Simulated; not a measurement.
# Simulated STM of ZrSi2N4, 3 layers, AA', part 2 of 2

What would an STM show on ZrSi2N4, 3 layers, AA' at several biases?

Plane-wave DFT, LDA, built-in PAW (the session's first sound run).

So far. Step 2 (Relaxation): The lattice constant a goes from 2.920 to 3.012 Å.

## Step 3: Band densities for the images (continued)

Projected DOS per atom over height of the atomic layer and energy from the Fermi level. Layers: N Si N Zr N Si N N Si N Zr N Si N N Si N Zr N Si N from below.

Ten even steps from '_' (0.00 states/eV) to '@' (2.63 states/eV), each cell a mean:
```
..::__..__::....::__..__::....::__..__::..
__..______..____..______..____..______..__
__________________________________________
__________________________________________
__________________________________________
__________________________________________
______..____________..____________..______
______@@____________@@____________@@______
______..____________..____________..______
__________________________________________
__________________________________________
__________________________________________
..__..__::__::::__::__::__::::__::__..__..
==__++..++__----__==..==__----__++..++__==
::__--..--__....__==..==__....__--..--__::
::__==::--__::::__--..--__::::__--::==__::
..__--::--__::::__--::--__::::__--::--__..
____....::__....__::..::__....__::....____
..__......________......________......__..
::__::::::__::::__::::::__::::__::::::__::
::__::..::__::::__::..::__::::__::..::__::
==..--::--..====..--::--..====..--::--..==
```
Columns: height of the atomic layer (Å) from 8.5 to 34.3 (not evenly spaced); rows upwards: energy from the Fermi level (eV) from -4.97 to 3.92.

Band density in the ca plane at fractional y = 0.667, with atoms of Si and N and Zr within 0.2 Å of it.

Values in units of 1e-2 Å⁻³, 5 rows by 16 columns, each cell a mean:
```
0.1 0.0 0.1 0.1 0.0 0.0 0.1 0.5 0.1 0.3 0.4 0.0 0.0 0.1 0.1 0.1
0.4 0.1 0.1 0.1 0.1 0.1 0.1 0.4 0.1 0.2 0.2 0.1 0.1 0.1 0.1 0.1
1.9 0.1 0.0 0.1 0.9 1.7 0.3 0.1 0.3 0.3 0.1 1.1 1.5 0.3 0.0 0.0
1.9 0.1 0.0 0.1 1.4 3.1 0.4 0.1 0.5 0.4 0.0 1.8 2.8 0.4 0.0 0.0
0.8 0.1 0.0 0.1 0.3 0.2 0.1 0.3 0.1 0.1 0.2 0.2 0.2 0.1 0.1 0.0
```
Columns run along c (16.0 Å, from fractional 0.30 to 0.67 of the cell), rows up along a (3.0 Å). Atoms in or near the plane, at fractional coordinates: N at (0.31, 0.33), Si at (0.35, 0.33), N at (0.42, 0.33), Zr at (0.50, 0.33), N at (0.58, 0.33), Si at (0.65, 0.33).

Band density in the ca plane at fractional y = 0.667, with atoms of Si and N and Zr within 0.2 Å of it.

Values in Å⁻³, 5 rows by 16 columns, each cell a mean:
```
0.00 0.00 0.00 0.00 0.00 0.00 0.01 0.03 0.02 0.01 0.03 0.03 0.03 0.01 0.02 0.03
0.00 0.00 0.00 0.00 0.00 0.00 0.01 0.02 0.02 0.03 0.08 0.03 0.09 0.03 0.02 0.02
0.00 0.00 0.00 0.00 0.00 0.00 0.00 0.01 0.01 0.14 0.39 0.03 0.40 0.12 0.01 0.01
0.00 0.00 0.00 0.00 0.00 0.00 0.00 0.01 0.01 0.16 0.45 0.03 0.46 0.14 0.01 0.01
0.00 0.00 0.00 0.00 0.00 0.00 0.01 0.02 0.01 0.06 0.16 0.03 0.17 0.06 0.01 0.02
```
Columns run along c (16.0 Å, from fractional 0.02 to 0.39 of the cell), rows up along a (3.0 Å). Atoms in or near the plane, at fractional coordinates: Si at (0.21, 0.33), N at (0.25, 0.33), N at (0.31, 0.33), Si at (0.35, 0.33).

Band density in the ca plane at fractional y = 0.667, with atoms of Si and N and Zr within 0.2 Å of it.

Ten steps, logarithmic in the rise over the least value, from '0' (0.0 Å⁻³) to '9' (1.2 Å⁻³), each cell a mean:
```
00000000001234323322344444443223323332121112
00000000001234323322333444333223323332111112
00000000001133223234555434555432222322233233
00000000000122212346886434788643212222466564
00000000000112211358997425899753112223689896
00000000000112211468997425899753112223699996
00000000000122212357886435798643212223466565
00000000000123223234665434565432222322333233
```
Columns run along c (16.0 Å, from fractional 0.08 to 0.45 of the cell), rows up along a (3.0 Å). Atoms in or near the plane, at fractional coordinates: Si at (0.21, 0.33), N at (0.25, 0.33), N at (0.31, 0.33), Si at (0.35, 0.33), N at (0.42, 0.33).

Over the biases and setpoints the corrugation runs from 0.035 to 0.83 Å.

## Step 4: Another functional: hamiltonian.xc = "r2scan"

This step: plane-wave DFT, r2SCAN, built-in PAW; Tersoff-Hamann images, but for the change named below.

The geometry is kept and the functional is r2SCAN; other changes against the main runs: but for the change named below files and cutoff 420 → 500.

input.yaml

```yaml
crystal:
  lattice:
    - [3.0122095481, 0.0, 0.0]
    - [-1.506104774, 2.6086499901, 0.0]
    - [0.0, 0.0, 42.8325957776]
  atoms:
    - { symbol: "N", position: [0.0, 0.0, 0.1984469969] }
    - { symbol: Si, position: [0.3333333333, 0.6666666667, 0.2091916027] }
    - { symbol: "N", position: [0.3333333333, 0.6666666667, 0.249453597] }
    - { symbol: Zr, position: [0.0, 0.0, 0.2786135673] }
    - { symbol: "N", position: [0.3333333333, 0.6666666667, 0.3077851948] }
    - { symbol: Si, position: [0.3333333333, 0.6666666667, 0.3480239346] }
    - { symbol: "N", position: [0.0, 0.0, 0.3585754318] }
    - { symbol: "N", position: [0.3333333333, 0.6666666667, 0.4200366651] }
    - { symbol: Si, position: [0.0, 0.0, 0.430588143] }
    - { symbol: "N", position: [0.0, 0.0, 0.4708288597] }
    - { symbol: Zr, position: [0.3333333333, 0.6666666667, 0.5] }
    - { symbol: "N", position: [0.0, 0.0, 0.5291711403] }
    - { symbol: Si, position: [0.0, 0.0, 0.569411857] }
    - { symbol: "N", position: [0.3333333333, 0.6666666667, 0.5799633349] }
    - { symbol: "N", position: [0.0, 0.0, 0.6414245682] }
    - { symbol: Si, position: [0.3333333333, 0.6666666667, 0.6519760654] }
    - { symbol: "N", position: [0.3333333333, 0.6666666667, 0.6922148052] }
    - { symbol: Zr, position: [0.0, 0.0, 0.7213864327] }
    - { symbol: "N", position: [0.3333333333, 0.6666666667, 0.750546403] }
    - { symbol: Si, position: [0.3333333333, 0.6666666667, 0.7908083973] }
    - { symbol: "N", position: [0.0, 0.0, 0.8015530031] }
kpoints:
  mp_grid: { grid: [24, 24, 1] }
hamiltonian:
  xc: r2scan
scf:
  occupations: { method: fermi_dirac, width: 0.05 }
  convergence: { dr2_threshold: 1.0e-09 }
  n_extra_bands: 31
efield:
  axis: 3
  dipole_correction: true
  ramp_position: 0.97
  ramp_width: 0.06
output:
  band_densities: [{ e_range: [-2.0, 0] }, { e_range: [0, 2.0] }]
  write_potential: true
  write_density: true
  volumetric_format: npy
```

Started as:

```
> dft run input.yaml --threads 4 --pin off --max-ram 12288MiB --backend cpu --events-out ev --progress --plain --runs-dir out
```

It took 2.8 min on 4 threads of Arm Neoverse V2, shared host; peak memory 3.4 GiB.

Numbers from this step:

```
dipole along the normal : 1.82e-5 e·Å
decay constant at -2 V  : 1.584 Å⁻¹
decay constant at +2 V  : 1.204 Å⁻¹
```

Tip height over the top atom over a1 and a2. Constant current at the density 3.801e-05 e/Å^3, sample bias -2 V.

Values in Å, 12 rows by 16 columns, each cell a mean:
```
3.15 3.14 3.11 3.08 3.03 2.98 2.93 2.91 2.92 2.94 3.00 3.04 3.09 3.12 3.15 3.16
3.12 3.10 3.07 3.03 2.98 2.94 2.90 2.90 2.92 2.96 3.02 3.05 3.09 3.12 3.13 3.14
3.07 3.05 3.01 2.97 2.92 2.89 2.88 2.89 2.93 2.97 3.01 3.05 3.08 3.09 3.10 3.09
3.01 2.98 2.95 2.92 2.88 2.87 2.87 2.89 2.93 2.96 2.99 3.02 3.04 3.04 3.04 3.03
2.94 2.93 2.90 2.89 2.88 2.87 2.88 2.90 2.92 2.94 2.96 2.97 2.98 2.98 2.97 2.96
2.91 2.91 2.91 2.91 2.91 2.91 2.91 2.91 2.91 2.91 2.91 2.91 2.91 2.91 2.91 2.91
2.93 2.94 2.96 2.96 2.96 2.95 2.94 2.92 2.90 2.88 2.86 2.86 2.86 2.87 2.89 2.90
2.99 3.01 3.02 3.02 3.01 2.99 2.96 2.93 2.89 2.86 2.83 2.83 2.85 2.88 2.92 2.95
3.05 3.07 3.08 3.07 3.05 3.02 2.98 2.94 2.89 2.85 2.84 2.85 2.89 2.93 2.99 3.02
3.11 3.12 3.12 3.10 3.07 3.04 2.99 2.94 2.89 2.86 2.87 2.90 2.96 3.00 3.05 3.08
3.15 3.15 3.14 3.12 3.08 3.04 2.98 2.93 2.89 2.89 2.92 2.96 3.02 3.06 3.11 3.13
3.16 3.16 3.13 3.11 3.06 3.02 2.96 2.92 2.90 2.92 2.96 3.01 3.07 3.10 3.14 3.15
```
Columns: a1 from 0 to 0.958; rows upwards: a2 from 0 to 0.958.

Tip height over the top atom over a1 and a2. Constant current at the density 1.103e-05 e/Å^3, sample bias +2 V.

Ten even steps from '0' (2.86 Å) to '9' (3.06 Å):
```
999998877766667778899999
999988887777777888899999
999988888877888888999999
998888888888888888899999
888888888888888888888888
888888889998888888877777
778888899998888877777777
777888999998887776666666
677888999988877665555556
667788999887766554444455
567788888877655433333345
567888888876554322222345
567888888765543211112345
677888887765432100012345
678888887654321000012345
778888877653210000012356
788888876543210000123456
888988876543210001234567
899998776543211112345677
999998776543222223456778
999998776543333334567789
999998776554444455677899
999998776655555566778999
999998877665556677889999
```
Columns: a1 from 0 to 0.958; rows upwards: a2 from 0 to 0.958.

The gap is 1.65 eV.

## Step 5: Another functional: hamiltonian.xc = "pbe"

This step: plane-wave DFT, PBE, built-in PAW; Tersoff-Hamann images, but for the change named below.

The geometry is kept and the functional is PBE; other changes against the main runs: but for the change named below files.

input.yaml, as its differences from that of step 4:

```diff
@@ -30,3 +30,3 @@
 hamiltonian:
-  xc: r2scan
+  xc: pbe
 scf:
```

Run time: 84 s. Hardware: 4 threads; peak memory 2.3 GiB.

Numbers from this step:

```
dipole along the normal : 8.88e-7 e·Å
decay constant at -2 V  : 1.538 Å⁻¹
decay constant at +2 V  : 1.186 Å⁻¹
```

Tip height over the top atom over a1 and a2. Constant current at the density 5.900e-05 e/Å^3, sample bias -2 V.

Values in Å, 12 rows by 16 columns, each cell a mean:
```
3.14 3.13 3.11 3.07 3.03 2.98 2.94 2.92 2.92 2.95 3.00 3.04 3.09 3.12 3.14 3.15
3.12 3.10 3.06 3.03 2.98 2.94 2.91 2.91 2.93 2.97 3.01 3.05 3.09 3.11 3.13 3.13
3.07 3.05 3.01 2.97 2.93 2.91 2.89 2.90 2.94 2.97 3.01 3.04 3.07 3.09 3.09 3.09
3.01 2.99 2.95 2.92 2.90 2.88 2.89 2.90 2.93 2.96 2.99 3.02 3.03 3.04 3.04 3.03
2.95 2.93 2.91 2.90 2.89 2.89 2.89 2.91 2.93 2.94 2.96 2.97 2.98 2.98 2.98 2.97
2.92 2.92 2.92 2.92 2.92 2.92 2.92 2.91 2.91 2.91 2.92 2.92 2.92 2.92 2.92 2.92
2.93 2.95 2.96 2.97 2.96 2.96 2.94 2.93 2.90 2.89 2.87 2.87 2.87 2.88 2.89 2.91
2.99 3.01 3.02 3.02 3.01 2.99 2.97 2.94 2.90 2.87 2.85 2.84 2.86 2.89 2.92 2.96
3.05 3.07 3.07 3.07 3.05 3.02 2.98 2.94 2.89 2.86 2.85 2.86 2.90 2.94 2.99 3.02
3.10 3.11 3.11 3.10 3.07 3.04 2.99 2.94 2.90 2.87 2.88 2.91 2.96 3.00 3.05 3.08
3.14 3.14 3.13 3.11 3.07 3.03 2.98 2.94 2.90 2.90 2.92 2.96 3.02 3.06 3.10 3.12
3.15 3.15 3.13 3.10 3.06 3.02 2.96 2.93 2.91 2.93 2.97 3.01 3.06 3.10 3.13 3.15
```
Columns: a1 from 0 to 0.958; rows upwards: a2 from 0 to 0.958.

Tip height over the top atom over a1 and a2. Constant current at the density 1.417e-05 e/Å^3, sample bias +2 V.

Values in Å, 12 rows by 16 columns, each cell a mean:
```
3.06 3.05 3.05 3.04 3.02 3.01 3.00 3.00 3.00 3.00 3.01 3.03 3.04 3.05 3.06 3.06
3.05 3.04 3.04 3.03 3.03 3.02 3.02 3.02 3.02 3.03 3.03 3.04 3.04 3.05 3.05 3.05
3.03 3.03 3.03 3.03 3.03 3.03 3.03 3.03 3.03 3.03 3.03 3.03 3.03 3.03 3.03 3.03
3.01 3.01 3.02 3.03 3.03 3.04 3.04 3.03 3.03 3.02 3.01 3.00 3.00 3.00 3.00 3.00
2.99 3.00 3.02 3.03 3.03 3.04 3.03 3.02 3.01 2.99 2.98 2.97 2.96 2.96 2.96 2.97
2.98 3.00 3.02 3.03 3.03 3.03 3.02 3.00 2.98 2.96 2.93 2.92 2.91 2.92 2.94 2.95
2.98 3.01 3.02 3.03 3.03 3.02 3.00 2.98 2.94 2.92 2.89 2.88 2.88 2.90 2.93 2.95
3.00 3.02 3.03 3.03 3.02 3.01 2.98 2.95 2.91 2.88 2.86 2.86 2.88 2.90 2.94 2.97
3.02 3.03 3.04 3.03 3.02 3.00 2.96 2.93 2.90 2.88 2.86 2.87 2.90 2.93 2.97 2.99
3.04 3.05 3.05 3.04 3.02 2.99 2.96 2.93 2.91 2.89 2.90 2.91 2.94 2.97 3.00 3.02
3.06 3.06 3.05 3.04 3.02 2.99 2.97 2.95 2.93 2.93 2.94 2.96 2.99 3.01 3.03 3.05
3.06 3.06 3.05 3.04 3.02 3.00 2.98 2.97 2.97 2.97 2.98 3.00 3.02 3.03 3.05 3.06
```
Columns: a1 from 0 to 0.958; rows upwards: a2 from 0 to 0.958.

The gap is 1.30 eV.

## Step 6: A changed input

This step: plane-wave DFT, LDA, built-in PAW; Tersoff-Hamann images.

A run with a changed input: it repeats the earlier run that gave the images with kpoints.mp_grid.grid from [24, 24, 1] to [6, 6, 1]; its output block differs too.

input.yaml, as its differences from that of step 5:

```diff
@@ -28,5 +28,5 @@
 kpoints:
-  mp_grid: { grid: [24, 24, 1] }
+  mp_grid: { grid: [6, 6, 1] }
 hamiltonian:
-  xc: pbe
+  xc: lda
 scf:
```

The job ended after 9.4 s (4 threads; peak memory 0.96 GiB; 36 s of CPU time).

```tsv
quantity	this run	earlier run	difference
decay constant at -2 V (Å⁻¹)	1.563	1.570	-0.0071
corrugation at -2 V, setpoint from 3 Å (Å)	0.2811	0.2980	-0.017
decay constant at +2 V (Å⁻¹)	1.236	1.259	-0.023
corrugation at +2 V, setpoint from 3 Å (Å)	0.2030	0.2092	-0.0062
```

What moves beyond 0.01 in its unit (for the dipole 0.5 % and 5e-5 e·Å, for corrugations under 0.1 Å a tenth of their size): decay constant at +2 V (-0.0232 Å⁻¹) and corrugation at -2 V, setpoint from 3 Å (-0.0169 Å).

The change shows in the results, which are not taken further.

## Step 7: Varying the input

This step: plane-wave DFT, LDA, built-in PAW; Tersoff-Hamann images, but for the change named below.

Another changed input: it repeats the earlier run that gave the images with hamiltonian.hubbard to sites: [species: Zr, l: d, u_eff: 3.0], double_counting: fll, scf.mixing.algorithm to broyden and scf.mixing.beta to 0.9; its output block differs too.

input.yaml, as its differences from that of step 6:

```diff
@@ -28,5 +28,6 @@
 kpoints:
-  mp_grid: { grid: [6, 6, 1] }
+  mp_grid: { grid: [24, 24, 1] }
 hamiltonian:
   xc: lda
+  hubbard: { sites: [{ species: Zr, l: d, u_eff: 3.0 }], double_counting: fll }
 scf:
@@ -35,2 +36,3 @@
   n_extra_bands: 31
+  mixing: { algorithm: broyden, beta: 0.9 }
 efield:
```

Elapsed: 2 min, on 4 threads; peak memory 2.9 GiB.

This step gave:

- dipole along the normal: -7.60e-7 e·Å
- decay constant at -2 V: 1.575 Å⁻¹
- decay constant at +2 V: 1.118 Å⁻¹

Tip height over the top atom over a1 and a2. Constant current at the density 5.078e-05 e/Å^3, sample bias -2 V.

Ten even steps from '0' (2.84 Å) to '9' (3.16 Å):
```
999887654322223456788999
998876543322233456788999
988776543222234567788999
887765432212234567788888
776654322112234566778888
765543221112234556777777
654432211112234456666666
543322111112233455556555
433221111112233444444444
322211111112223333333333
222222222222222222222222
222222222222222222222222
223333333322211111111112
333444443332211000001122
444555544432210000001223
555666555432210000012234
666776665432210000122345
777777765432210001223456
788887765432210012234567
888888766432211122346678
999988765432211223456788
999988765432212234567889
999988765432222345678899
999987765432223456778999
```
Columns: a1 from 0 to 0.958; rows upwards: a2 from 0 to 0.958.

Tip height over the top atom over a1 and a2. Constant current at the density 1.656e-05 e/Å^3, sample bias +2 V.

Ten even steps from '_' (2.88 Å) to '@' (3.05 Å):
```
@@@@@@@@@@%%%%########****########%%%%@@@@@@@@@@
@@@@@@@@%%%%%%%%##############%%%%%%%%@@@@@@@@@@
@@@@@@@@%%%%%%%%%%%%%%%%%%%%%%%%%%%%@@@@@@@@@@@@
@@@@%%%%%%%%%%%%%%%%%%%%%%%%%%%%%%%%%%@@@@@@@@@@
%%%%%%%%%%%%@@@@@@@@@@@@@@@@%%%%%%%%%%%%%%%%%%%%
%%%%%%%%%%@@@@@@@@@@@@@@@@@@%%%%%%%%%%##########
####%%%%%%@@@@@@@@@@@@@@@@%%%%%%################
######%%%%@@@@@@@@@@@@@@%%%%######**************
**####%%%%@@@@@@@@@@@@%%%%####****++++++++++++**
**####%%%%@@@@@@@@@@%%%%####**++++==========++++
****##%%%%@@@@@@@@%%%%##****++==------------==++
****##%%%%@@@@@@%%%%##****++==--::::::::::--==++
**####%%%%@@@@%%%%####**++==--::........::--==++
**####%%%%%%%%%%####**++==--::..______..::--==++
**##%%%%%%%%%%%%##**++==--::..________..::--==++
####%%%%%%%%%%####**++--::..__________..::--++**
##%%%%%%%%%%%%##**++==--::..________..::--==++**
%%%%%%@@%%%%%%##**++==--::..______..::--==++**##
%%@@@@@@@@%%####**++==--::........::--==++**####
@@@@@@@@@@%%####**++==--::::::::::--==++**####%%
@@@@@@@@@@%%####**++==------------==++**####%%@@
@@@@@@@@@@%%####**++++==========++++**####%%@@@@
@@@@@@@@@@%%####****++++++++++++****####%%@@@@@@
@@@@@@@@@@%%%%####**************####%%%%@@@@@@@@
```
Columns: a1 from 0 to 0.958; rows upwards: a2 from 0 to 0.958.

```tsv
quantity	this run	earlier run	difference
decay constant at -2 V (Å⁻¹)	1.575	1.570	0.0053
corrugation at -2 V, setpoint from 3 Å (Å)	0.3178	0.2980	0.020
decay constant at +2 V (Å⁻¹)	1.118	1.259	-0.14
corrugation at +2 V, setpoint from 3 Å (Å)	0.1696	0.2092	-0.040
```

What moves beyond 0.01 in its unit (for the dipole 0.5 % and 5e-5 e·Å, for corrugations under 0.1 Å a tenth of their size): decay constant at +2 V (-0.142 Å⁻¹), corrugation at +2 V, setpoint from 3 Å (-0.0396 Å) and corrugation at -2 V, setpoint from 3 Å (+0.0199 Å).

## Step 8: Summary of results

| Item | Value |
| --- | --- |
| filled states, sample bias -0.8 V, setpoint the mean density at 3 Å | corrugation 0.83 Å, highest over N |
| filled states, sample bias -0.8 V, setpoint the mean density at 5 Å | corrugation 0.47 Å, highest over N |
| filled states, sample bias -2 V, setpoint the mean density at 3 Å | corrugation 0.30 Å, highest over N |
| filled states, sample bias -2 V, setpoint the mean density at 5 Å | corrugation 0.082 Å, highest over N |
| filled states, sample bias -3 V, setpoint the mean density at 3 Å | corrugation 0.22 Å, highest over N |
| filled states, sample bias -3 V, setpoint the mean density at 5 Å | corrugation 0.051 Å, highest over N |
| empty states, sample bias +0.8 V, setpoint the mean density at 3 Å | corrugation 0.23 Å, highest over N |
| empty states, sample bias +0.8 V, setpoint the mean density at 5 Å | corrugation 0.058 Å, highest over N |
| empty states, sample bias +2 V, setpoint the mean density at 3 Å | corrugation 0.21 Å, highest over N |
| empty states, sample bias +2 V, setpoint the mean density at 5 Å | corrugation 0.035 Å, highest over N |
| empty states, sample bias +3 V, setpoint the mean density at 3 Å | corrugation 0.41 Å, highest over Si |
| empty states, sample bias +3 V, setpoint the mean density at 5 Å | corrugation 0.12 Å, highest over Si |

**Reading.** The bright spots lie over N in the filled states and over N or, by bias and height, over Si in the empty states, with corrugations from 0.035 to 0.83 Å. Atoms moved by up to 1.5 Å in the relaxation, so the end structure is to be read from its coordinates and not from the name. Between 3 and 5 Å the density falls as exp(−2κz) with κ from 1.26 to 1.79 Å⁻¹, so the current drops by a factor of 12 to 36 per ångström. Biases count from the Fermi level of the run, which lies in the gap, so windows that don't reach a band edge give no image. The Tersoff-Hamann model takes an s-wave tip and leaves out forces between tip and sample. Spin-orbit coupling is left out. The outer anions sit over the metal atoms, one of several polytypes of such layers and not the lowest for every compound.

[Logs are printed without paths, hosts, clocks, repeated set-up lines and the standing remarks that a program may print on its own settings, such as how far it seeks lower states.]

[Hosts, paths, dates, database ids (printed as entryN), source tags and the programs' standing remarks are cut or masked in the printed files.]
